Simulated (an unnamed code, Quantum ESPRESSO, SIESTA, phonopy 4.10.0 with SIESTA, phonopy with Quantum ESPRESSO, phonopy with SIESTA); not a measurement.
# Rb3HO (Pm-3m): what a setting does to phonons from forces, part 2 of 3

Aim: how the phonons of Rb3HO (Pm-3m) from displaced cells move with one setting.

Quantum ESPRESSO 7.5; DFT PBEsol, plane waves, GBRV ultrasoft pseudopotentials (first level; the others are named where they enter).

So far, highest optical zone-centre mode (no LO-TO term) (cm⁻¹): step 5 (force constants by phonopy, Quantum ESPRESSO PBEsol (own …) 196.

The structure was built from a prototype and need not be the compound's stable phase.

**7. From forces to phonons, k mesh 5×5×5**

Level of this step: DFT PBEsol, numerical atomic orbitals (SZP), PseudoDojo norm-conserving pseudopotentials converted to PSML (phonopy 4.10.0 with SIESTA).

phonons.py reads:

```python
import numpy as np
import phonopy

ph = phonopy.load('phonopy_disp.yaml', produce_fc=False, is_nac=False)
f = np.load('forces.npy')
ph.forces = f - f.mean(axis=1, keepdims=True)
ph.produce_force_constants()
ph.symmetrize_force_constants()
ph.run_qpoints([[0, 0, 0]])
print('THz', np.round(ph.qpoints.frequencies[0], 3))
ph.set_irreps([0, 0, 0], degeneracy_tolerance=0.05)
ph.show_irreps()
```

Started as:

```sh
> python phonons.py
```

Log:

```text
THz [-6.893 -6.893 -6.893 -3.127 -3.127 -3.127 -0.     0.     0.     2.212
  2.212  2.212  8.996  8.996  8.996]

-------------------------------
  Irreducible representations
-------------------------------
q-point: [0. 0. 0.]
Point group: m-3m
Point group at q-point: m-3m

Original rotation matrices:

     1         2         3         4         5         6
 --------  --------  --------  --------  --------  --------
  1  0  0  -1  0  0   0 -1  0   0  1  0  -1  0  0   1  0  0
  0  1  0   0 -1  0   1  0  0  -1  0  0   0 -1  0   0  1  0
  0  0  1   0  0 -1   0  0  1   0  0 -1   0  0  1   0  0 -1

     7         8         9        10        11        12
 --------  --------  --------  --------  --------  --------
[...]
13        14        15        16        17        18
 --------  --------  --------  --------  --------  --------
[...]
37        38        39        40        41        42
[...]
43        44        45        46        47        48
[...]
Transformation matrix:

 1.000  0.000  0.000
 0.000  1.000  0.000
[...]
C2        sgd       C3        S6        C4        S4
[...]
C3        S6        C2        sgd       C3        S6
[...]
C4        S4        C3        S6        C4        S4
[...]
C3        S6        C2        sgd       C3        S6
 --------  --------  --------  --------  --------  --------
[...]
C2        sgd       C3        S6        C4        S4
 --------  --------  --------  --------  --------  --------
[...]
0  0 -1   0  0  1   0  0 -1   0  0  1   0  0 -1   0  0  1
  0 -1  0   0  1  0  -1  0  0   1  0  0   0  1  0   0 -1  0

Character table:

  1 (  -6.893): T1u
    ( 3,   0.0) ( 3, 180.0) ( 1,   0.0) ( 1, 180.0) ( 1, 180.0) ( 1,   0.0)
    ( 1,   0.0) ( 1, 180.0) ( 1, 180.0) ( 1,   0.0) ( 1, 180.0) ( 1,   0.0)
    ( 1, 180.0) ( 1,   0.0) ( 1, 180.0) ( 1,   0.0) ( 0,   0.0) ( 0,   0.0)
[...]
4 (  -3.127): T2u
[...]
7 (  -0.000): T1u
[...]
10 (   2.212): T1u
[...]
13 (   8.996): T1u
[...]
( 0,   0.0) ( 0,   0.0) ( 1, 180.0) ( 1,   0.0) ( 0,   0.0) ( 0,   0.0)
    ( 1, 180.0) ( 1,   0.0) ( 0,   0.0) ( 0,   0.0) ( 1,   0.0) ( 1, 180.0)
```

The highest optical mode goes from 196 cm⁻¹ in the first run to 300 cm⁻¹ in the same cell.

**8. Side by side: Quantum ESPRESSO PBEsol GBRV ultrasoft 45 (own cell) and SIESTA PBEsol SZP, k 5x5x5**

Both runs label their modes, so like is set beside like.

Worked out from the results:

| Quantity | Value |
| --- | --- |
| root-mean-square difference | 81.93 cm⁻¹ |
| largest difference | 104.0 cm⁻¹ |

Optical modes, paired by symmetry label. Frequencies side by side, by row:

```csv
q (reciprocal lattice),mode,Quantum ESPRESSO PBEsol GBRV ultrasoft 45 (own cell) (cm⁻¹),"SIESTA PBEsol SZP, k 5x5x5 (cm⁻¹)"
0 0 0,1,-155.3,-229.9
0 0 0,2,-155.3,-229.9
0 0 0,3,-155.3,-229.9
0 0 0,4,-19.36,-104.3
0 0 0,5,-19.36,-104.3
0 0 0,6,-19.36,-104.3
0 0 0,10,130.8,73.77
0 0 0,11,130.8,73.77
0 0 0,12,130.8,73.77
0 0 0,13,196.1,300.1
0 0 0,14,196.1,300.1
0 0 0,15,196.1,300.1
```

The largest difference on the solved modes is 104.0 cm⁻¹, 53 % of the first level's highest frequency, on a mode that goes from 196 to 300 cm⁻¹.

**9. Displaced cells, k mesh 1×1×1**

forces.py reads:

```python
import os
import numpy as np
from ase.io import read, write
from ase.units import Rydberg
from ase.calculators.siesta import Siesta
from ase.calculators.siesta.parameters import Species
from glob import glob

def calculator(label):
    return Siesta(label='siesta', directory=label, command='mpirun -n 4 siesta < PREFIX.fdf > PREFIX.out', xc='PBEsol', basis_set='SZP',
                  energy_shift=0.02 * Rydberg, mesh_cutoff=800 * Rydberg, spin='non-polarized', pseudo_path=os.path.abspath('pseudo'), symlink_pseudos=True,
                  species=[Species(symbol=e, basis_set='SZP', pseudopotential=e + '.psml') for e in ['H', 'O', 'Rb']],
                  fdf_arguments={'kgrid.MonkhorstPack': ['1 0 0 0.0', '0 1 0 0.0', '0 0 1 0.0'], 'SCF.DM.Tolerance': 1e-6, 'MaxSCFIterations': 200, 'SCF.MustConverge': True,
                                 'ElectronicTemperature': '0.01 eV', 'SCF.Mixer.Weight': 0.2, 'SCF.Mixer.History': 8, 'Diag.ParallelOverK': False,
                                 'Grid.CellSampling': ['0.5 0.5 0.0', '0.5 0.0 0.5', '0.0 0.5 0.5']})

forces = []
for name in sorted(glob('POSCAR-*')):
    atoms = read(name, format='vasp')
    atoms.calc = calculator(name.replace('POSCAR', 'disp'))
    forces.append(atoms.get_forces())
    print(name, 'energy', round(atoms.get_potential_energy(), 6), 'eV  largest force', round(float(abs(forces[-1]).max()), 5), 'eV/A', flush=True)
np.save('forces.npy', np.array(forces))
```

POSCAR reads:

```
H  O  Rb
 1.0000000000000000
     5.4086217999999979    0.0000000000000000    0.0000000000000000
     0.0000000000000000    5.4086217999999979    0.0000000000000000
     0.0000000000000000    0.0000000000000000    5.4086217999999979
 H   O   Rb 
   1   1   3
Direct
  0.0000000000000000  0.0000000000000000  0.0000000000000000
  0.4999999999999999  0.4999999999999999  0.4999999999999999
  0.4999999999999999  0.4999999999999999  0.0000000000000000
  0.4999999999999999  0.0000000000000000  0.4999999999999999
  0.0000000000000000  0.4999999999999999  0.4999999999999999
```

displace.py reads:

```python
import phonopy
from phonopy.interface.calculator import read_crystal_structure, write_supercells_with_displacements

cell, info = read_crystal_structure('POSCAR', interface_mode='vasp')
ph = phonopy.Phonopy(cell, supercell_matrix=[1, 1, 1], primitive_matrix='P')
ph.generate_displacements(distance=0.02)
write_supercells_with_displacements('vasp', ph.supercell, ph.supercells_with_displacements)
ph.save('phonopy_disp.yaml')
print(len(ph.supercells_with_displacements), 'displaced supercells of', len(ph.supercell), 'atoms')
```

Started as:

```sh
> python displace.py
> python forces.py
```

Log:

```text
Gamma-point calculation with interaction between periodic images
Some features might not work optimally:
e.g. DM initialization from atomic data
POSCAR-001 energy -2660.324318 eV  largest force 0.03089 eV/A
Gamma-point calculation with interaction between periodic images
Some features might not work optimally:
e.g. DM initialization from atomic data
POSCAR-002 energy -2660.323162 eV  largest force 0.12558 eV/A
Gamma-point calculation with interaction between periodic images
Some features might not work optimally:
e.g. DM initialization from atomic data
POSCAR-003 energy -2660.328401 eV  largest force 0.30102 eV/A
```

The largest force components lie between 0.031 and 0.30 eV/Å.

**10. Force constants by phonopy, k mesh 1×1×1**

phonons.py is that of step 7.

Started as:

```sh
> python phonons.py
```

Log:

```text
THz [-14.207 -14.207 -14.207  -9.392  -9.392  -9.392  -7.906  -7.906  -7.906
  -0.     -0.      0.     10.35   10.35   10.35 ]

-------------------------------
  Irreducible representations
-------------------------------
q-point: [0. 0. 0.]
Point group: m-3m
Point group at q-point: m-3m

Original rotation matrices:

     1         2         3         4         5         6
 --------  --------  --------  --------  --------  --------
  1  0  0  -1  0  0   0 -1  0   0  1  0  -1  0  0   1  0  0
  0  1  0   0 -1  0   1  0  0  -1  0  0   0 -1  0   0  1  0
  0  0  1   0  0 -1   0  0  1   0  0 -1   0  0  1   0  0 -1

     7         8         9        10        11        12
 --------  --------  --------  --------  --------  --------
[...]
13        14        15        16        17        18
 --------  --------  --------  --------  --------  --------
[...]
37        38        39        40        41        42
[...]
43        44        45        46        47        48
[...]
Transformation matrix:

 1.000  0.000  0.000
[...]
C2        sgd       C3        S6        C4        S4
[...]
C3        S6        C2        sgd       C3        S6
[...]
C4        S4        C3        S6        C4        S4
[...]
C3        S6        C2        sgd       C3        S6
 --------  --------  --------  --------  --------  --------
[...]
C2        sgd       C3        S6        C4        S4
 --------  --------  --------  --------  --------  --------
[...]
0  0 -1   0  0  1   0  0 -1   0  0  1   0  0 -1   0  0  1
  0 -1  0   0  1  0  -1  0  0   1  0  0   0  1  0   0 -1  0

Character table:

  1 ( -14.207): T1u
    ( 3,   0.0) ( 3, 180.0) ( 1,   0.0) ( 1, 180.0) ( 1, 180.0) ( 1,   0.0)
    ( 1,   0.0) ( 1, 180.0) ( 1, 180.0) ( 1,   0.0) ( 1, 180.0) ( 1,   0.0)
    ( 1, 180.0) ( 1,   0.0) ( 1, 180.0) ( 1,   0.0) ( 0,   0.0) ( 0,   0.0)
[...]
4 (  -9.392): T2u
[...]
7 (  -7.906): T1u
[...]
10 (  -0.000): T1u
[...]
13 (  10.350): T1u
[...]
( 0,   0.0) ( 0,   0.0) ( 1, 180.0) ( 1,   0.0) ( 0,   0.0) ( 0,   0.0)
    ( 1, 180.0) ( 1,   0.0) ( 0,   0.0) ( 0,   0.0) ( 1,   0.0) ( 1, 180.0)
```

The highest optical mode goes from 196 cm⁻¹ in the first run to 345 cm⁻¹ in the same cell.

**11. Side by side: Quantum ESPRESSO PBEsol GBRV ultrasoft 45 (own cell) and SIESTA PBEsol SZP, k 1x1x1**

Numbers from this step:

```yaml
root_mean_square_difference: 302.4 cm⁻¹
largest_difference: 394.5 cm⁻¹
```

Optical modes, paired by symmetry label. Frequencies side by side, by row:

```csv
q (reciprocal lattice),mode,Quantum ESPRESSO PBEsol GBRV ultrasoft 45 (own cell) (cm⁻¹),"SIESTA PBEsol SZP, k 1x1x1 (cm⁻¹)"
0 0 0,1,-155.3,-473.9
0 0 0,2,-155.3,-473.9
0 0 0,3,-155.3,-473.9
0 0 0,4,-19.36,-313.3
0 0 0,5,-19.36,-313.3
0 0 0,6,-19.36,-313.3
0 0 0,10,130.8,-263.7
0 0 0,11,130.8,-263.7
0 0 0,12,130.8,-263.7
0 0 0,13,196.1,345.2
0 0 0,14,196.1,345.2
0 0 0,15,196.1,345.2
```

The largest difference on the solved modes is 394.5 cm⁻¹, 201 % of the first level's highest frequency, on a mode that goes from 131 to 264i cm⁻¹.

**12. Displaced cells, k mesh 2×2×2**

forces.py, as its differences from that of step 9:

```diff
@@ -12,4 +12,4 @@
                   species=[Species(symbol=e, basis_set='SZP', pseudopotential=e + '.psml') for e in ['H', 'O', 'Rb']],
-                  fdf_arguments={'kgrid.MonkhorstPack': ['1 0 0 0.0', '0 1 0 0.0', '0 0 1 0.0'], 'SCF.DM.Tolerance': 1e-6, 'MaxSCFIterations': 200, 'SCF.MustConverge': True,
-                                 'ElectronicTemperature': '0.01 eV', 'SCF.Mixer.Weight': 0.2, 'SCF.Mixer.History': 8, 'Diag.ParallelOverK': False,
+                  fdf_arguments={'kgrid.MonkhorstPack': ['2 0 0 0.0', '0 2 0 0.0', '0 0 2 0.0'], 'SCF.DM.Tolerance': 1e-6, 'MaxSCFIterations': 200, 'SCF.MustConverge': True,
+                                 'ElectronicTemperature': '0.01 eV', 'SCF.Mixer.Weight': 0.2, 'SCF.Mixer.History': 8, 'Diag.ParallelOverK': True,
                                  'Grid.CellSampling': ['0.5 0.5 0.0', '0.5 0.0 0.5', '0.0 0.5 0.5']})
```

POSCAR is that of step 9.

displace.py is that of step 9.

Started as:

```sh
> python displace.py
> python forces.py
```

Log:

```text
POSCAR-001 energy -2663.576094 eV  largest force 0.01134 eV/A
POSCAR-002 energy -2663.575131 eV  largest force 0.09962 eV/A
POSCAR-003 energy -2663.576108 eV  largest force 0.07122 eV/A
```

The largest force components lie between 0.011 and 0.100 eV/Å.

**13. From forces to phonons, k mesh 2×2×2**

phonons.py is that of step 10.

Started as:

```sh
> python phonons.py
```

Log:

```text
THz [-11.789 -11.789 -11.789  -4.808  -4.808  -4.808  -3.001  -3.001  -3.001
  -0.     -0.      0.      8.952   8.952   8.952]

-------------------------------
  Irreducible representations
-------------------------------
q-point: [0. 0. 0.]
Point group: m-3m
Point group at q-point: m-3m

Original rotation matrices:

     1         2         3         4         5         6
 --------  --------  --------  --------  --------  --------
  1  0  0  -1  0  0   0 -1  0   0  1  0  -1  0  0   1  0  0
  0  1  0   0 -1  0   1  0  0  -1  0  0   0 -1  0   0  1  0
  0  0  1   0  0 -1   0  0  1   0  0 -1   0  0  1   0  0 -1

     7         8         9        10        11        12
 --------  --------  --------  --------  --------  --------
[...]
13        14        15        16        17        18
 --------  --------  --------  --------  --------  --------
[...]
37        38        39        40        41        42
[...]
43        44        45        46        47        48
[...]
Transformation matrix:

 1.000  0.000  0.000
[...]
C2        sgd       C3        S6        C4        S4
[...]
C3        S6        C2        sgd       C3        S6
[...]
C4        S4        C3        S6        C4        S4
[...]
C3        S6        C2        sgd       C3        S6
 --------  --------  --------  --------  --------  --------
[...]
C2        sgd       C3        S6        C4        S4
 --------  --------  --------  --------  --------  --------
[...]
0  0 -1   0  0  1   0  0 -1   0  0  1   0  0 -1   0  0  1
  0 -1  0   0  1  0  -1  0  0   1  0  0   0  1  0   0 -1  0

Character table:

  1 ( -11.789): T1u
    ( 3,   0.0) ( 3, 180.0) ( 1,   0.0) ( 1, 180.0) ( 1, 180.0) ( 1,   0.0)
    ( 1,   0.0) ( 1, 180.0) ( 1, 180.0) ( 1,   0.0) ( 1, 180.0) ( 1,   0.0)
    ( 1, 180.0) ( 1,   0.0) ( 1, 180.0) ( 1,   0.0) ( 0,   0.0) ( 0,   0.0)
[...]
4 (  -4.808): T2u
[...]
7 (  -3.001): T1u
[...]
10 (  -0.000): T1u
[...]
13 (   8.952): T1u
[...]
( 0,   0.0) ( 0,   0.0) ( 1, 180.0) ( 1,   0.0) ( 0,   0.0) ( 0,   0.0)
    ( 1, 180.0) ( 1,   0.0) ( 0,   0.0) ( 0,   0.0) ( 1,   0.0) ( 1, 180.0)
```

The highest optical mode goes from 196 cm⁻¹ in the first run to 299 cm⁻¹ in the same cell.

**14. Side by side: Quantum ESPRESSO PBEsol GBRV ultrasoft 45 (own cell) and SIESTA PBEsol SZP, k 2x2x2**

Worked out from the results:

```
root-mean-square difference : 187.3 cm⁻¹
largest difference          : 237.9 cm⁻¹
```

Optical modes, paired by symmetry label. Frequencies side by side, by row:

```csv
q (reciprocal lattice),mode,Quantum ESPRESSO PBEsol GBRV ultrasoft 45 (own cell) (cm⁻¹),"SIESTA PBEsol SZP, k 2x2x2 (cm⁻¹)"
0 0 0,1,-155.3,-393.2
0 0 0,2,-155.3,-393.2
0 0 0,3,-155.3,-393.2
0 0 0,4,-19.36,-160.4
0 0 0,5,-19.36,-160.4
0 0 0,6,-19.36,-160.4
0 0 0,10,130.8,-100.1
0 0 0,11,130.8,-100.1
0 0 0,12,130.8,-100.1
0 0 0,13,196.1,298.6
0 0 0,14,196.1,298.6
0 0 0,15,196.1,298.6
```

The largest difference on the solved modes is 237.9 cm⁻¹, 121 % of the first level's highest frequency, on a mode that goes from 155i to 393i cm⁻¹.

**15. Forces on displaced atoms, k mesh 3×3×3**

forces.py, as its differences from that of step 12:

```diff
@@ -12,3 +12,3 @@
                   species=[Species(symbol=e, basis_set='SZP', pseudopotential=e + '.psml') for e in ['H', 'O', 'Rb']],
-                  fdf_arguments={'kgrid.MonkhorstPack': ['2 0 0 0.0', '0 2 0 0.0', '0 0 2 0.0'], 'SCF.DM.Tolerance': 1e-6, 'MaxSCFIterations': 200, 'SCF.MustConverge': True,
+                  fdf_arguments={'kgrid.MonkhorstPack': ['3 0 0 0.0', '0 3 0 0.0', '0 0 3 0.0'], 'SCF.DM.Tolerance': 1e-6, 'MaxSCFIterations': 200, 'SCF.MustConverge': True,
                                  'ElectronicTemperature': '0.01 eV', 'SCF.Mixer.Weight': 0.2, 'SCF.Mixer.History': 8, 'Diag.ParallelOverK': True,
```

POSCAR is that of step 12.

displace.py is that of step 12.

Started as:

```sh
> python displace.py
> python forces.py
```

Log:

```text
POSCAR-001 energy -2663.716469 eV  largest force 0.00615 eV/A
POSCAR-002 energy -2663.715603 eV  largest force 0.10133 eV/A
POSCAR-003 energy -2663.716026 eV  largest force 0.08669 eV/A
```

The largest force components lie between 0.0062 and 0.10 eV/Å.

**16. Force constants by phonopy, k mesh 3×3×3**

phonons.py is that of step 13.

Started as:

```sh
> python phonons.py
```

Log:

```text
THz [-7.153 -7.153 -7.153 -3.281 -3.281 -3.281 -0.     0.     0.     1.694
  1.694  1.694  9.002  9.002  9.002]

-------------------------------
  Irreducible representations
-------------------------------
q-point: [0. 0. 0.]
Point group: m-3m
Point group at q-point: m-3m

Original rotation matrices:

     1         2         3         4         5         6
 --------  --------  --------  --------  --------  --------
  1  0  0  -1  0  0   0 -1  0   0  1  0  -1  0  0   1  0  0
  0  1  0   0 -1  0   1  0  0  -1  0  0   0 -1  0   0  1  0
  0  0  1   0  0 -1   0  0  1   0  0 -1   0  0  1   0  0 -1

     7         8         9        10        11        12
 --------  --------  --------  --------  --------  --------
[...]
13        14        15        16        17        18
 --------  --------  --------  --------  --------  --------
[...]
37        38        39        40        41        42
[...]
43        44        45        46        47        48
[...]
Transformation matrix:

 1.000  0.000  0.000
 0.000  1.000  0.000
[...]
C2        sgd       C3        S6        C4        S4
[...]
C3        S6        C2        sgd       C3        S6
[...]
C4        S4        C3        S6        C4        S4
[...]
C3        S6        C2        sgd       C3        S6
 --------  --------  --------  --------  --------  --------
[...]
C2        sgd       C3        S6        C4        S4
 --------  --------  --------  --------  --------  --------
[...]
0  0 -1   0  0  1   0  0 -1   0  0  1   0  0 -1   0  0  1
  0 -1  0   0  1  0  -1  0  0   1  0  0   0  1  0   0 -1  0

Character table:

  1 (  -7.153): T1u
    ( 3,   0.0) ( 3, 180.0) ( 1,   0.0) ( 1, 180.0) ( 1, 180.0) ( 1,   0.0)
    ( 1,   0.0) ( 1, 180.0) ( 1, 180.0) ( 1,   0.0) ( 1, 180.0) ( 1,   0.0)
    ( 1, 180.0) ( 1,   0.0) ( 1, 180.0) ( 1,   0.0) ( 0,   0.0) ( 0,   0.0)
[...]
4 (  -3.281): T2u
[...]
7 (  -0.000): T1u
[...]
10 (   1.694): T1u
[...]
13 (   9.002): T1u
[...]
( 0,   0.0) ( 0,   0.0) ( 1, 180.0) ( 1,   0.0) ( 0,   0.0) ( 0,   0.0)
    ( 1, 180.0) ( 1,   0.0) ( 0,   0.0) ( 0,   0.0) ( 1,   0.0) ( 1, 180.0)
```

The highest optical mode goes from 196 cm⁻¹ in the first run to 300 cm⁻¹ in the same cell.

**17. Side by side: Quantum ESPRESSO PBEsol GBRV ultrasoft 45 (own cell) and SIESTA PBEsol SZP, k 3x3x3**

Numbers from this step:

- root-mean-square difference: 88.63 cm⁻¹
- largest difference: 104.2 cm⁻¹

Optical modes, paired by symmetry label. Frequencies side by side, by row:

```csv
q (reciprocal lattice),mode,Quantum ESPRESSO PBEsol GBRV ultrasoft 45 (own cell) (cm⁻¹),"SIESTA PBEsol SZP, k 3x3x3 (cm⁻¹)"
0 0 0,1,-155.3,-238.6
0 0 0,2,-155.3,-238.6
0 0 0,3,-155.3,-238.6
0 0 0,4,-19.36,-109.4
0 0 0,5,-19.36,-109.4
0 0 0,6,-19.36,-109.4
0 0 0,10,130.8,56.52
0 0 0,11,130.8,56.52
0 0 0,12,130.8,56.52
0 0 0,13,196.1,300.3
0 0 0,14,196.1,300.3
0 0 0,15,196.1,300.3
```

The largest difference on the solved modes is 104.2 cm⁻¹, 53 % of the first level's highest frequency, on a mode that goes from 196 to 300 cm⁻¹.

(Continued in part 3 of 3.)

[Host names and launcher messages were left out of these logs when they were recorded.]

[Logs are printed without paths, hosts, clocks, repeated set-up lines and the standing remarks that a program may print on its own settings, such as how far it seeks lower states.]

[Hosts, paths, dates, database ids (printed as entryN), source tags and the programs' standing remarks are cut or masked in the printed files.]
